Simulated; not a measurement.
# CsSbSe3 (model cell, started as cubic perovskite with Sb in the octahedra), mode at q = (0, 0, -0.5) of 67.9i cm⁻¹, pattern of space group no. 123: energy from the parent against largest atomic shift, fitted and tested on a withheld row

System: CsSbSe3 (model cell, started as cubic perovskite with Sb in the octahedra), mode at q = (0, 0, -0.5) of 67.9i cm⁻¹, pattern of space group no. 123, 2 Cs, 2 Sb and 6 Se in the cell. Cell as run: a = 5.382, b = 5.382, c = 10.764 Å, angles 90.0, 90.0, 90.0°, 10 atoms. From the study “CsSbSe3 (model cell, started as cubic perovskite with Sb in the octahedra): following an unstable mode”.

Method: DFT PBEsol, scalar-relativistic, plane waves, PAW; PAW set soft_1. Settings shared by all rows: cutoff 420 eV, Methfessel-Paxton occupations, smearing width 0.2 eV. Each path keeps the symmetry of its pattern, so a lower phase may lie along a pattern not tried. Spin-orbit coupling is left out, which can matter for the heavy elements here. The starting cell was built on a prototype and not taken from a measurement, so the phase need not exist.

Computed values, one withheld:

```tsv
largest atomic shift (Å)	energy from the parent (meV/atom)
0	0.00
0.04	-0.48
0.08	-1.83
0.14	-5.11
0.22	-10.37
0.32	-13.84
0.45	-6.18
0.6	?
```

Choose a law, fit it, and give the withheld energy from the parent (largest atomic shift = 0.6 Å).

**Law.** Measured from the parent, where it is zero, the energy is expanded in even powers of the amplitude, as for a mode whose two signs are alike. In symbols, E = c2 u² + c4 u⁴ + c6 u⁶, with energy from the parent in meV/atom.

**Fit.** Least squares on 6 rows gives c2 = -297.545, c4 = 1858.18 and c6 = -2664.33.

```tsv
largest atomic shift (Å)	computed	fit	computed − fit
0.04	-0.48	-0.471	-0.009
0.08	-1.83	-1.829	-0.001
0.14	-5.11	-5.138	0.028
0.22	-10.37	-10.350	-0.020
0.32	-13.84	-13.845	0.005
0.45	-6.18	-6.180	0.000
```

The quadratic term is negative, so the parent is unstable along this mode; the fit's minimum lies at u = 0.321 Å, 13.8 meV/atom down.

**Prediction.** At largest atomic shift = 0.6 Å the law predicts 9.397 meV/atom. The computed value is 34.21 meV/atom, 24.813 above the prediction (264.1 % of it). The row lies beyond the fitted rows, so this is an extrapolation. The miss is 1700 times the rms residual of the fit, 0.015.

So the prediction fails: the law follows the fitted rows but not this one.

Wall times in the study that this comes from, which may hold more runs than are used here (PBEsol, CsSbSe3, cutoff 420 eV), all on 8 threads of Arm Neoverse V2, shared host:

| run | atoms | k-mesh | q-mesh | runs | wall time |
| --- | --- | --- | --- | --- | --- |
| SCF | 5 | 4×4×4 | – | 1 | 0.81 s |
| cell relaxation | 5 | 4×4×4 | – | 1 | 3.1 s |
| cell relaxation | 5 | 8×8×8 | – | 2 | 6.1 to 6.3 s each |
| DFPT phonons | 5 | 8×8×8 | – | 1 | 54 s |
| DFPT phonons | 5 | 8×8×8 | 2×2×2 | 1 | 4.2 min |
| SCF | 10 | 8×8×4 | – | 8 | 8.8 to 13 s each |

[Logs are printed without paths, hosts, clocks, repeated set-up lines and the standing remarks that a program may print on its own settings, such as how far it seeks lower states.]

[Hosts, paths, dates, database ids (printed as entryN), source tags and the programs' standing remarks are cut or masked in the printed files.]
